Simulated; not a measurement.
Entries from a set of simulations; values are calculated unless marked as measured.

## Twisted h-SiC/h-AlN monolayer on bilayer, 27.80° (78 atoms): support functions against a reference

The cell holds 78 atoms: 26 Si, 26 C, 13 Al and 13 N. Its edges and angles: a = 11.231 Å, b = 11.231 Å, c = 18.580 Å, α = 90.0°, β = 90.0°, γ = 120.0°. It derives from SiC and AlN. h-SiC (a = 3.1 A) under h-AlN (a = 3.13 A), monolayer on bilayer, commensurate cell of 13 unit cells a layer, twist 27.80 deg, both strained to the mean lattice constant; facing atoms 3.19, 3.39 A apart; 12 A of vacuum; flat layers, displaced by a Gaussian of 0.01 A. Regions: layer 1, 26 atoms (13 Si and 13 C); layer 2, 26 atoms (13 Si and 13 C); layer 3, 26 atoms (13 Al and 13 N). Vacuum lies along c.

| Item | Value |
| --- | --- |
| method | Kohn-Sham DFT, PBE+D3(BJ), PAW (set soft_2), plane waves (and 3 further levels or steps) |
| program | unnamed code |
| settings of one run | cutoff 420 eV, 1×1×1 k-mesh, Fermi-Dirac occupations, smearing width 0.025 eV |
| cost | 9 runs, 16 min in all on 4 threads of Arm Neoverse V2, shared host (the runs of this entry) |
| notes | One k-point samples the zone, so gaps and level spacings can miss the band edges. The program’s warnings: xc potential rough in thin density. At 78 atoms the fastest of the runs at a preset level, support functions low, takes roughly 5.1 times the time of plane waves (whose run also made extra analyses, so the like-for-like ratio is larger), in 13 SCF cycles against 9. The geometry was built by rule, was displaced at random and isn’t relaxed at this level: its force components are 0.32 eV/Å r.m.s. Beside vacuum, support functions can miss their usual error bounds without a warning. |
| free energy per atom | -449.4370 eV/atom |
| r.m.s. force component | 0.3203 eV/Å |
| spacing of highest filled and lowest empty level | 2.078 eV |
| wall time of the 6 DFT runs | 16 min |

Against plane waves at 420 eV, the forces differ by 0.18 meV/Å (0.056 %) with support functions medium, and by 0.15 meV/Å in the closest run (support functions high). Scf.algorithm = "density_mixing" had no effect here: forces stay within 0.002 meV/Å and the energy within 0.002 meV/atom.

[Hosts, paths, dates, database ids (printed as entryN), source tags and the programs' standing remarks are cut or masked in the printed files.]
